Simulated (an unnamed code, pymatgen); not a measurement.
# What does Be₅Ge₂ look like in a diffractometer?

Space group R3m (no. 160), a = 3.9571 Å, c = 17.7608 Å.

| site | atom | x | y | z |
| --- | --- | --- | --- | --- |
| 3a | Ge | 1/3 | 2/3 | 0.1585 |
| 3a | Ge | 0 | 0 | 0.0035 |
| 3a | Be | 1/3 | 2/3 | 0.2892 |
| 3a | Be | 0 | 0 | 0.1324 |
| 3a | Be | 2/3 | 1/3 | 0.2059 |
| 3a | Be | 0 | 0 | 0.2590 |
| 3a | Be | 2/3 | 1/3 | 0.0818 |

The structure is made up (other elements in a known structure type) and was relaxed with DFT (r2SCAN) in that symmetry; it need not be stable.

Predict the lines for X-rays of λ = 0.4138 Å, 1° to 16° (lines of intensity 0.1 or more), with no thermal factor.

| 2θ (°) | d (Å) | I | hkl |
| --- | --- | --- | --- |
| 4.006 | 5.9203 | 0.9 | 003 |
| 7.050 | 3.3649 | 0.1 | 101 |
| 7.421 | 3.1971 | 100.0 | 012 |
| 8.016 | 2.9601 | 27.9 | 006 |
| 8.748 | 2.7129 | 72.6 | 104 |
| 9.625 | 2.4663 | 2.6 | 015 |
| 11.647 | 2.0392 | 3.5 | 107 |
| 12.005 | 1.9786 | 49.6 | 110 |
| 12.036 | 1.9734 | 1.0 | 009 |
| 12.660 | 1.8765 | 0.4 | 113 |
| 12.751 | 1.8633 | 38.2 | 018 |
| 14.128 | 1.6824 | 18.6 | 202 |
| 14.452 | 1.6449 | 34.8 | 116 |
| 14.873 | 1.5986 | 17.1 | 024 |
| 15.079 | 1.5769 | 13.0 | 1 0 10 |
| 15.409 | 1.5433 | 0.7 | 205 |

The strongest lines are 012 at 7.42°, 104 at 8.75° and 110 at 12.01°. These are simulated lines (pymatgen; kinematic powder X-ray diffraction, neutral independent atoms without anomalous dispersion, Lorentz-polarisation factor of an unpolarised beam without monochromator). In this Laue class inequivalent planes fall at the same angle; a line is named by one strong member, which may differ between radiations.

Intensity goes as |F|² × multiplicity × Lorentz-polarisation factor, with F = Σ f exp(−B s²) × Σ exp 2πi(hx + ky + lz) over the elements, s = sin θ/λ (f in electrons):

| hkl | s (Å⁻¹) | Ge: f·T × phase sum | Be: f·T × phase sum | abs F | m | LP | I |
| --- | --- | --- | --- | --- | --- | --- | --- |
| 012 | 0.156 | 27.26 × (5.98-0.17i) | 2.40 × (-6.26+2.71i) | 148.0 | 6 | 474.6 | 100.0 |
| 024 | 0.313 | 21.68 × (5.93-0.35i) | 1.66 × (-3.02+0.37i) | 123.7 | 6 | 116.4 | 17.1 |
| 202 | 0.297 | 22.18 × (5.98-0.17i) | 1.69 × (-6.26+2.71i) | 122.1 | 6 | 129.3 | 18.5 |

For 012, |F| is 74 % of what all atoms in phase would give; for 202 it is 77 %.

Predict the lines for neutrons of λ = 1.5402 Å, 5° to 75° (the 25 strongest lines), with no thermal factor.

| 2θ (°) | d (Å) | I | hkl |
| --- | --- | --- | --- |
| 14.948 | 5.9203 | 4.1 | 003 |
| 26.460 | 3.3649 | 3.8 | 101 |
| 27.876 | 3.1971 | 3.5 | 012 |
| 30.159 | 2.9601 | 3.0 | 006 |
| 32.982 | 2.7129 | 4.1 | 104 |
| 36.390 | 2.4663 | 4.0 | 015 |
| 44.377 | 2.0392 | 10.3 | 107 |
| 45.812 | 1.9786 | 100.0 | 110 |
| 45.938 | 1.9734 | 0.1 | 009 |
| 48.458 | 1.8765 | 2.7 | 113 |
| 48.825 | 1.8633 | 82.6 | 018 |
| 53.683 | 1.7056 | 1.1 | 021 |
| 54.481 | 1.6824 | 1.1 | 202 |
| 55.830 | 1.6449 | 6.1 | 116 |
| 57.598 | 1.5986 | 1.6 | 024 |
| 58.467 | 1.5769 | 0.2 | 1 0 10 |
| 59.867 | 1.5433 | 1.7 | 205 |
| 62.707 | 1.4801 | 0.3 | 0 0 12 |
| 63.639 | 1.4606 | 0.2 | 0 1 11 |
| 65.684 | 1.4200 | 5.5 | 027 |
| 66.894 | 1.3972 | 0.2 | 119 |
| 69.184 | 1.3565 | 48.4 | 208 |
| 73.186 | 1.2918 | 1.4 | 211 |
| 73.860 | 1.2817 | 1.4 | 122 |
| 74.719 | 1.2691 | 1.4 | 1 0 13 |

The strongest lines are 110 at 45.81°, 018 at 48.83° and 208 at 69.18°. These are simulated lines (pymatgen; kinematic powder neutron diffraction, constant wavelength, bound coherent scattering lengths of natural elements, Lorentz factor 1/(sin² θ cos θ), nuclear scattering alone). In this Laue class inequivalent planes fall at the same angle; a line is named by one strong member, which may differ between radiations.

Intensity goes as |F|² × multiplicity × Lorentz factor, with F = Σ b exp(−B s²) × Σ exp 2πi(hx + ky + lz) over the elements, s = sin θ/λ (b in fm):

| hkl | s (Å⁻¹) | Ge: b·T × phase sum | Be: b·T × phase sum | abs F | m | L | I |
| --- | --- | --- | --- | --- | --- | --- | --- |
| 110 | 0.253 | 8.19 × (6.00) | 7.79 × (15.00) | 166.0 | 6 | 7.2 | 100.0 |
| 009 | 0.253 | 8.19 × (0.25+1.92i) | 7.79 × (-1.25-1.77i) | 7.9 | 2 | 7.1 | 0.1 |
| 018 | 0.268 | 8.19 × (5.71-0.67i) | 7.79 × (14.44+1.42i) | 159.3 | 6 | 6.4 | 82.6 |

For 110, |F| is 100 % of what all atoms in phase would give; for 009 it is 5 %.

Scattering powers: Ge Z = 32, b = 8.185 fm and Be Z = 4, b = 7.79 fm.

What the underlying runs cost (Be5Ge2), all on 4 threads of AMD EPYC 9B45 (Zen 5), shared host:

| program | run | level | atoms | k-mesh | cutoff | wall time |
| --- | --- | --- | --- | --- | --- | --- |
| pymatgen | X-ray powder pattern | – | – | – | – | 0.91 s |
| pymatgen | neutron powder pattern | – | – | – | – | 0.86 s |
| unnamed code | cell relaxation | r2SCAN | 7 | 8×8×8 | 500 eV | 18 s |

[A formula made up here can match a known compound.]
